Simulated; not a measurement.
# W2CF2 MXene monolayer in a perpendicular field, part 2 of 4

What dipole does a perpendicular field induce in the W2CF2 MXene monolayer? A positive field points along +c.

Plane-wave DFT, PBE-D3(BJ), built-in PAW (the session's first sound run).

So far. Step 2 (Relaxation): The lattice constant a goes from 3.125 to 3.290 Å.

**3. Atoms held, field 0**

A sawtooth potential applies the field, turning back in the middle of the vacuum. With the dipole correction the typed value is the field outside the slab. The induced dipole is small, so the SCF threshold is tight.

The cell differs from the one that the last finished run ended in (c 32.435 → 22.564 Å).

input.yaml reads:

```yaml
crystal:
  lattice:
    - [3.2899303323, 0.0, 0.0]
    - [-1.6449651662, 2.8491632445, 0.0]
    - [0.0, 0.0, 22.56379389]
  atoms:
    - { symbol: F, position: [0.3333333333, 0.6666666667, 0.3988690928] }
    - { symbol: W, position: [0.6666666667, 0.3333333333, 0.4589295132] }
    - { symbol: C, position: [0.0, 0.0, 0.5] }
    - { symbol: W, position: [0.3333333333, 0.6666666667, 0.5410704868] }
    - { symbol: F, position: [0.6666666667, 0.3333333333, 0.6011309072] }
kpoints:
  mp_grid: { grid: [18, 18, 1] }
  band_path:
    path: [[0, 0, 0], [0.5, 0, 0], [0.33333333, 0.33333333, 0], [0, 0, 0]]
    npoints: 16
hamiltonian:
  xc: pbe
  dispersion: d3bj
scf:
  occupations: { method: fermi_dirac, width: 0.05 }
  convergence: { dr2_threshold: 1.0e-10 }
efield:
  axis: 3
  dipole_correction: true
  ramp_position: 0.97
  ramp_width: 0.06
  amplitude: 0
output:
  dos: { projected: true, e_range: [-6, 5] }
  bader: true
  write_potential: true
  write_density: true
  volumetric_format: npy
  elf: true
```

Started as:

```sh
$ dft run input.yaml --threads 4 --pin off --max-ram 6144MiB --backend cpu --events-out ev --progress --plain --runs-dir out
```

Numbers of over 12 decimals in the logs are rounded to 6 here.

What it wrote:

```text
[...]
Crystal: 5 atoms, lattice volume = 211.503 Å³
Basis set: ecut = 420 eV, 4227 PW (Γ)
Bands: 28, of which v1, the nominal top of the filled ones, is band 23 counted from 1 (22 counted from 0)
Symmetry: 6 space group operations
k-points: 37 of 324 (time reversal used)
[...]
SCF iter   1: F=—  HF=-22636.666408 eV  |F-HF|=—  |Δ(HF+E_count)|=         —  Δρ=1.05e-2  dr2=1.27e-1  ethr=1.77e-3  p=0.000 e·Å  D=3.17e-14 V/Å  ΔV_dip=-0.00 eV  dr2_dipole=4.31e-8  V_vac-E_F(+/−)=4.71/4.70 eV  ⟨swp⟩=8.1  Hψ=5749  notcnv=0
efield: sawtooth ramp at fractional position 0.9700 (set: `efield.ramp_position`, or a place that a band, a saddle search or an elastic batch's reference lends), width 0.0600; the density the first Hamiltonian is built on has a dipole p = 0.000 e·Å; the dipole correction subtracts the counter field D = 3.17e-14 V/Å, which shifts the + side's vacuum level by -0.00 eV against the − side's; the planar-averaged density in the ramp window peaks in size at 1.2e-5 e/Å³
[...]
SCF iter   2: F=—  HF=-22636.650299 eV  |F-HF|=—  |Δ(HF+E_count)|=   1.61e-2  Δρ=4.46e-3  dr2=2.98e-2  ethr=2.75e-4  p=-0.000 e·Å  D=-4.35e-5 V/Å  ΔV_dip=0.00 eV  dr2_dipole=1.24e-6  V_vac-E_F(+/−)=4.34/4.34 eV  ⟨swp⟩=3.2  Hψ=2524  notcnv=0
[...]
SCF iter  11: F=-22636.639450 eV  HF=-22636.639450 eV  |F-HF|=7.28e-12  |Δ(HF+E_count)|=  9.09e-11  Δρ=1.89e-7  dr2=5.17e-11  ethr=1.00e-12  p=-0.000 e·Å  D=-5.73e-8 V/Å  ΔV_dip=0.00 eV  dr2_dipole=7.32e-13  V_vac-E_F(+/−)=4.34/4.34 eV  ⟨swp⟩=4.5  Hψ=3126  notcnv=0
SCF 1 converged in 11 iterations: F = -22636.639450 eV  dr2 = 5.17e-11
[...]
NSCF: frozen V_eff on 49 k-points
efield: sawtooth ramp at fractional position 0.9700 (kept from the solve that this one continues, or follows in the run), width 0.0600; the density the first Hamiltonian is built on has a dipole p = -0.000 e·Å; the dipole correction subtracts the counter field D = -5.73e-8 V/Å, which shifts the + side's vacuum level by +0.00 eV against the − side's; the planar-averaged density in the ramp window peaks in size at 2.5e-6 e/Å³
[...]
SCF converged after 11 iterations
Free energy (F): -22636.639450 eV
[...]
Internal energy: -22636.632520 eV  (E = F + TS)
E sigma→0 (E₀):  -22636.635985 eV
Entropy (-TS):   -0.006930 eV (-1.386 meV/atom)
Fermi energy:    1.307087 eV
Dipole field:    D = 0.000001 V/Å  (p = 0.000001 e·Å, saw-weighted, corrected)
Work function:   Φ+ = 4.3435 eV   Φ− = 4.3435 eV
Levels:          The Fermi level and band energies are counted from a zero that moves with the ramp; work functions are not
[...]
--- Band table (eV; the first three rows and the last of 37) ---
  k-point 0: bands = [... 19 lower, -4.0833, -2.0906, -2.0906, 0.8227, 1.1668, 2.2323, 2.2323, 3.1502, ... 1 higher]
  k-point 1: bands = [... 19 lower, -4.0708, -2.1177, -2.0235, 0.8504, 1.3032, 2.1381, 2.2316, 2.8871, ... 1 higher]
  k-point 2: bands = [... 19 lower, -4.0401, -2.1922, -1.8348, 0.8784, 1.6159, 2.0029, 2.2368, 2.5700, ... 1 higher]
  k-point 36: bands = [... 19 lower, -3.6298, -0.9832, -0.7541, -0.7541, 2.4927, 2.4927, 3.6021, 4.1909, ... 1 higher]
--- Bader charges: 5 sites ---
  site symbol  charge [e]  shift [e]
     0      F     -0.7424     0.0007
     1      W      1.5010     0.0028
     2      C     -1.5172     0.0042
     3      W      1.5010     0.0028
     4      F     -0.7424     0.0007
  estimated error of the sums over rays = 6.7e-4 e
```

Run time: 25 s. Hardware: 4 threads of Arm Neoverse V2, shared host; peak memory 0.61 GiB.

The column dr2 measures how far the density is from self-consistency, as an energy; F and HF (Harris–Foulkes) agree once it is small.

This step gave:

| Property | Result |
| --- | --- |
| energy at zero smearing | -22636.6360 eV |
| work function, upper face | 4.343 eV |
| dipole along the normal | 1.24e-6 e·Å |

Running mean over a fixed 2.7 Å (it still follows the layers) of the planar mean; the ramp of the sawtooth is left out. The electron's electrostatic potential energy less the Fermi level by z:

z (Å), electron's electrostatic potential energy less the Fermi level (eV) and a bar from the least value:
```
      3.0        4.3 ##############################
      3.5        4.3 ##############################
      4.0        4.3 ##############################
      4.5        4.3 ##############################
      5.0        4.3 ##############################
      5.5        4.3 ##############################
      6.0        4.3 ##############################
      6.5        4.3 ##############################
      7.0        4.2 ##############################
      7.5        3.3 ############################
      8.0        1.4 ##########################
      8.5       -1.0 ######################
      9.0       -4.7 #################
      9.5       -8.7 ###########
     10.0      -11.8 ######
     10.5      -13.9 ###
     11.0      -15.9 
     11.5      -16.1 
     12.0      -14.2 ###
     12.5      -12.1 ######
     13.0       -9.1 ##########
     13.5       -5.2 ################
     14.0       -1.4 ######################
     14.5        1.1 #########################
     15.0        3.0 ############################
     15.5        4.2 ##############################
     16.0        4.3 ##############################
     16.5        4.3 ##############################
     17.0        4.3 ##############################
     17.5        4.3 ##############################
     18.0        4.3 ##############################
     18.5        4.3 ##############################
     19.0        4.3 ##############################
     19.5        4.3 ##############################
```

The density of states has structure finer than the step of the table below, so its rows give means over 0.2 eV, whole bins alone (the curve runs from -6 to 1.53 eV). Peaks (eV: height): -5.81: 13.9, -4.92: 10.2, -3.49: 4.90, -0.43: 12.8, 0.34: 6.07, 1.00: 11.4, 1.14: 10.8.

Density of states against energy, zero at the Fermi level; means over each step:

energy (eV), density of states (states/eV a cell) and a bar:
```
     -5.8        9.3 ##############################
     -5.6        0.6 ##
     -5.4        1.2 ####
     -5.2        3.0 ##########
     -5.0        3.6 ############
     -4.8        2.3 ########
     -4.6        0.0 
     -4.4        0.0 
     -4.2        0.6 ##
     -4.0        1.3 ####
     -3.8        1.6 #####
     -3.6        2.4 ########
     -3.4        2.2 #######
     -3.2        1.2 ####
     -3.0        1.1 ###
     -2.8        1.2 ####
     -2.6        1.5 #####
     -2.4        1.4 ####
     -2.2        1.3 ####
     -2.0        1.1 ###
     -1.8        0.9 ###
     -1.6        0.9 ###
     -1.4        0.8 ###
     -1.2        0.8 ##
     -1.0        0.8 ##
     -0.8        0.8 ##
     -0.6        2.2 #######
     -0.4        4.8 ###############
     -0.2        1.8 ######
      0.0        0.4 #
      0.2        1.5 #####
      0.4        3.0 ##########
      0.6        2.9 #########
      0.8        3.0 ##########
      1.0        8.1 ##########################
      1.2        6.2 ####################
      1.4        2.3 ########
```

Projected DOS per atom over height of the atomic layer and energy from the Fermi level. Layers: F W C W F from below.

Values in states/eV, 22 rows by 5 columns, each cell a mean:
```
0.07 1.15 0.10 1.15 0.07
0.27 3.73 0.08 3.73 0.27
0.09 1.25 0.07 1.25 0.09
0.13 1.15 0.16 1.15 0.13
0.01 0.24 0.06 0.24 0.01
0.08 1.40 0.18 1.40 0.08
0.06 0.70 0.09 0.70 0.06
0.02 0.33 0.04 0.33 0.02
0.03 0.36 0.04 0.36 0.03
0.04 0.39 0.03 0.39 0.04
0.06 0.51 0.03 0.51 0.06
0.07 0.58 0.02 0.58 0.07
0.05 0.56 0.02 0.56 0.05
0.06 0.46 0.04 0.46 0.06
0.15 0.94 0.08 0.94 0.15
0.12 0.70 0.05 0.70 0.12
0.06 0.40 0.01 0.40 0.06
0.00 0.00 0.00 0.00 0.00
0.07 0.42 1.41 0.42 0.07
0.43 0.43 1.08 0.43 0.43
0.22 0.07 0.17 0.07 0.22
2.05 0.84 2.27 0.84 2.05
```
Columns: height of the atomic layer (Å) from 9 to 13.6 (not evenly spaced); rows upwards: energy from the Fermi level (eV) from -5.96 to 1.51.

Electronic bands along the path, in eV, zero at the Fermi level:

```
  point  band 20  band 21  band 22  band 23  band 24  band 25  band 26  band 27
      Γ    -5.39    -3.40    -3.40    -0.48    -0.14     0.93     0.93     1.84
halfway    -5.27    -3.81    -2.31    -0.72     0.37     1.03     1.11     1.89
      M    -4.74    -4.22    -0.81    -0.12     0.18     1.05     1.61     2.28
halfway    -4.83    -3.50    -1.54    -0.89     0.97     1.13     1.95     2.46
      K    -4.94    -2.29    -2.06    -2.06     1.19     1.19     2.29     2.88
halfway    -5.19    -3.36    -2.72    -0.21     0.21     0.89     1.25     2.27
      Γ    -5.39    -3.40    -3.40    -0.48    -0.14     0.93     0.93     1.84
```

Valence density in the ca plane at fractional y = 0.333, with atoms of W and F within 0.2 Å of it. It is the smooth field of the valence electrons, not physical close to the nuclei.

Ten steps, logarithmic in the rise over the least value, from '0' (0.00 × 1e0 e/Å³) to '9' (9.97 × 1e0 e/Å³), each cell a mean:
```
00000000000000001124565433223442100000000000
00000000000000000146887532236875200000000000
00000000000000000257888532237997300000000000
00000000000000000247887532236996200000000000
00000000000000001135776433224664100000000000
00000000000000001223444433322221000000000000
00000000000000012222233444432110000000000000
00000000000000012222233444432100000000000000
00000000000000011222333444332110000000000000
```
Columns run along c (16.0 Å, from fractional 0.12 to 0.83 of the cell), rows up along a (3.3 Å). Atoms in or near the plane, at fractional coordinates: W at (0.46, 0.67), F at (0.60, 0.67).

Electrostatic potential energy in the ca plane at fractional y = 0.333, with atoms of W and F within 0.2 Å of it. With pseudopotentials it is smooth inside the atoms' cores, unlike the true potential.

Values in eV, 5 rows by 16 columns, each cell a mean:
```
  6   6   6   6   6   5  -4 -34 -15  -2  -9  -1   6   6   6   6
  6   6   6   6   5   4 -11 -46 -26   1 -30 -17   6   6   6   6
  6   6   6   6   6   5  -5 -36 -15  -2 -10  -2   6   6   6   6
  6   6   6   6   6   5   1  -4  -4 -12  -2   4   6   6   6   6
  6   6   6   6   6   5   2  -3  -4 -12  -2   4   6   6   6   6
```
Columns run along c (16.0 Å, from fractional 0.12 to 0.83 of the cell; values clipped at the 3rd and 97th percentile), rows up along a (3.3 Å). Atoms in or near the plane, at fractional coordinates: W at (0.46, 0.67), F at (0.60, 0.67).

ELF in the ca plane at fractional y = 0.333, with atoms of W and F within 0.2 Å of it. It is the smooth field of the valence electrons, not physical close to the nuclei.

Ten even steps from '0' (0.00) to '9' (0.82), each cell a mean:
```
00000000000000001113553443114776310000000000
00000000000000000137776443138999620000000000
00000000000000000268328543159789831000000000
00000000000000000258657443149899731000000000
00000000000000000125774343126998520000000000
00000000000000012211333443212443200000000000
00000000000000135521135543321000000000000000
00000000000000135531136643431000000000000000
00000000000000123311124543211121000000000000
```
Columns run along c (16.0 Å, from fractional 0.12 to 0.83 of the cell), rows up along a (3.3 Å). Atoms in or near the plane, at fractional coordinates: W at (0.46, 0.67), F at (0.60, 0.67).

The work function of the upper face is 4.34 eV.

**4. Atoms held, field 0.1 V/Å**

input.yaml, as its differences from that of step 3:

```diff
@@ -27,6 +27,4 @@
   ramp_width: 0.06
-  amplitude: 0
+  amplitude: 0.1
 output:
-  dos: { projected: true, e_range: [-6, 5] }
-  bader: true
   write_potential: true
@@ -34,2 +32 @@
   volumetric_format: npy
-  elf: true
```

What it wrote:

```text
[...]
Crystal: 5 atoms, lattice volume = 211.503 Å³
Basis set: ecut = 420 eV, 4227 PW (Γ)
Bands: 28, of which v1, the nominal top of the filled ones, is band 23 counted from 1 (22 counted from 0)
Symmetry: 6 space group operations
k-points: 37 of 324 (time reversal used)
[...]
k-point 0: bands = [... 19 lower, -4.0833, -2.0911, -2.0911, 0.8218, 1.1665, 2.2319, 2.2319, 3.1498, ... 1 higher]
  k-point 1: bands = [... 19 lower, -4.0707, -2.1181, -2.0239, 0.8497, 1.3027, 2.1376, 2.2312, 2.8864, ... 1 higher]
  k-point 2: bands = [... 19 lower, -4.0400, -2.1926, -1.8353, 0.8779, 1.6153, 2.0020, 2.2364, 2.5697, ... 1 higher]
  k-point 36: bands = [... 19 lower, -3.6302, -0.9836, -0.7573, -0.7516, 2.4916, 2.4931, 3.6017, 4.1871, ... 1 higher]
[key lines of the parts left out:]
SCF converged after 13 iterations
Free energy (F): -22636.640756 eV
Fermi energy:    1.306664 eV
Dipole field:    D = 0.022354 V/Å  (p = 0.026129 e·Å, saw-weighted, corrected)
```

The job ended after 12 s (4 threads; peak memory 0.59 GiB; 45 s of CPU time).

The dipole is 0.0261 e·Å.

**5. Single point, field -0.1 V/Å**

input.yaml, as its differences from that of step 4:

```diff
@@ -27,3 +27,3 @@
   ramp_width: 0.06
-  amplitude: 0.1
+  amplitude: -0.1
 output:
```

What it wrote:

```text
[...]
Crystal: 5 atoms, lattice volume = 211.503 Å³
Basis set: ecut = 420 eV, 4227 PW (Γ)
Bands: 28, of which v1, the nominal top of the filled ones, is band 23 counted from 1 (22 counted from 0)
Symmetry: 6 space group operations
k-points: 37 of 324 (time reversal used)
[...]
k-point 0: bands = [... 19 lower, -4.0833, -2.0911, -2.0911, 0.8218, 1.1665, 2.2319, 2.2319, 3.1498, ... 1 higher]
  k-point 1: bands = [... 19 lower, -4.0707, -2.1181, -2.0239, 0.8497, 1.3027, 2.1376, 2.2312, 2.8864, ... 1 higher]
  k-point 2: bands = [... 19 lower, -4.0400, -2.1926, -1.8353, 0.8779, 1.6153, 2.0020, 2.2364, 2.5697, ... 1 higher]
  k-point 36: bands = [... 19 lower, -3.6302, -0.9836, -0.7573, -0.7516, 2.4916, 2.4931, 3.6017, 4.1871, ... 1 higher]
[key lines of the parts left out:]
SCF converged after 13 iterations
Free energy (F): -22636.640756 eV
Fermi energy:    1.306668 eV
Dipole field:    D = -0.022353 V/Å  (p = -0.026128 e·Å, saw-weighted, corrected)
```

Run time: 11 s. Hardware: 4 threads; peak memory 0.58 GiB.

The dipole is -0.0261 e·Å.

**6. Atoms held, field 0.2 V/Å**

input.yaml, as its differences from that of step 5:

```diff
@@ -27,3 +27,3 @@
   ramp_width: 0.06
-  amplitude: -0.1
+  amplitude: 0.2
 output:
```

What it wrote:

```text
[...]
Crystal: 5 atoms, lattice volume = 211.503 Å³
Basis set: ecut = 420 eV, 4227 PW (Γ)
Bands: 28, of which v1, the nominal top of the filled ones, is band 23 counted from 1 (22 counted from 0)
Symmetry: 6 space group operations
k-points: 37 of 324 (time reversal used)
[...]
k-point 0: bands = [... 19 lower, -4.0830, -2.0923, -2.0923, 0.8192, 1.1658, 2.2307, 2.2307, 3.1486, ... 1 higher]
  k-point 1: bands = [... 19 lower, -4.0704, -2.1193, -2.0251, 0.8475, 1.3015, 2.1361, 2.2300, 2.8843, ... 1 higher]
  k-point 2: bands = [... 19 lower, -4.0397, -2.1938, -1.8365, 0.8763, 1.6137, 1.9993, 2.2352, 2.5686, ... 1 higher]
  k-point 36: bands = [... 19 lower, -3.6313, -0.9848, -0.7614, -0.7500, 2.4896, 2.4926, 3.6005, 4.1826, ... 1 higher]
[key lines of the parts left out:]
SCF converged after 14 iterations
Free energy (F): -22636.644676 eV
Fermi energy:    1.305417 eV
Dipole field:    D = 0.044718 V/Å  (p = 0.052268 e·Å, saw-weighted, corrected)
```

Wall time 12 s (4 threads); peak memory 0.58 GiB; 46 s of CPU time.

The dipole is 0.0523 e·Å.

**7. Single point, field -0.2 V/Å**

input.yaml, as its differences from that of step 6:

```diff
@@ -27,3 +27,3 @@
   ramp_width: 0.06
-  amplitude: 0.2
+  amplitude: -0.2
 output:
```

What it wrote:

```text
[...]
Crystal: 5 atoms, lattice volume = 211.503 Å³
Basis set: ecut = 420 eV, 4227 PW (Γ)
Bands: 28, of which v1, the nominal top of the filled ones, is band 23 counted from 1 (22 counted from 0)
Symmetry: 6 space group operations
k-points: 37 of 324 (time reversal used)
[...]
k-point 0: bands = [... 19 lower, -4.0830, -2.0923, -2.0923, 0.8192, 1.1658, 2.2307, 2.2307, 3.1486, ... 1 higher]
  k-point 1: bands = [... 19 lower, -4.0704, -2.1193, -2.0251, 0.8475, 1.3015, 2.1361, 2.2300, 2.8843, ... 1 higher]
  k-point 2: bands = [... 19 lower, -4.0397, -2.1938, -1.8365, 0.8763, 1.6137, 1.9993, 2.2352, 2.5686, ... 1 higher]
  k-point 36: bands = [... 19 lower, -3.6313, -0.9848, -0.7614, -0.7500, 2.4896, 2.4926, 3.6005, 4.1825, ... 1 higher]
[key lines of the parts left out:]
SCF converged after 13 iterations
Free energy (F): -22636.644676 eV
Fermi energy:    1.305416 eV
Dipole field:    D = -0.044717 V/Å  (p = -0.052267 e·Å, saw-weighted, corrected)
```

Elapsed: 11 s, on 4 threads; peak memory 0.59 GiB.

The dipole is -0.0523 e·Å.

**8. Atoms held, field 0.35 V/Å**

input.yaml, as its differences from that of step 7:

```diff
@@ -27,4 +27,6 @@
   ramp_width: 0.06
-  amplitude: -0.2
+  amplitude: 0.35
 output:
+  dos: { projected: true, e_range: [-6, 5] }
+  bader: true
   write_potential: true
@@ -32 +34,2 @@
   volumetric_format: npy
+  elf: true
```

What it wrote:

```text
[...]
Crystal: 5 atoms, lattice volume = 211.503 Å³
Basis set: ecut = 420 eV, 4227 PW (Γ)
Bands: 28, of which v1, the nominal top of the filled ones, is band 23 counted from 1 (22 counted from 0)
Symmetry: 6 space group operations
k-points: 37 of 324 (time reversal used)
[...]
k-point 36: bands = [... 19 lower, -3.6347, -0.9881, -0.7690, -0.7491, 2.4849, 2.4903, 3.5972, 4.1741, ... 1 higher]
--- Bader charges: 5 sites ---
  site symbol  charge [e]  shift [e]
     0      F     -0.7507     0.0007
     1      W      1.4893     0.0028
     2      C     -1.5172     0.0042
     3      W      1.5129     0.0028
     4      F     -0.7343     0.0007
  estimated error of the sums over rays = 6.2e-4 e
[key lines of the parts left out:]
SCF converged after 14 iterations
Free energy (F): -22636.655460 eV
Fermi energy:    1.301888 eV
Dipole field:    D = 0.078310 V/Å  (p = 0.091532 e·Å, saw-weighted, corrected)
```

Elapsed: 26 s, on 4 threads; peak memory 0.6 GiB; 1.7 min of CPU time.

The dipole is 0.0915 e·Å.

[end of part 2 of 4]

[Logs are printed without paths, hosts, clocks, repeated set-up lines and the standing remarks that a program may print on its own settings, such as how far it seeks lower states.]

[Hosts, paths, dates, database ids (printed as entryN), source tags and the programs' standing remarks are cut or masked in the printed files.]

[Maps of the electrostatic potential energy from the program leave out the sawtooth potential of an applied field or a dipole correction, so their vacuum need not be flat; planar profiles and work functions include it.]

[The density of states shown here was stored with 400 of the rows of the run's finer table, so its peaks can read low, often by over a quarter, or be missed, and its means over a window can be off by a tenth or more.]
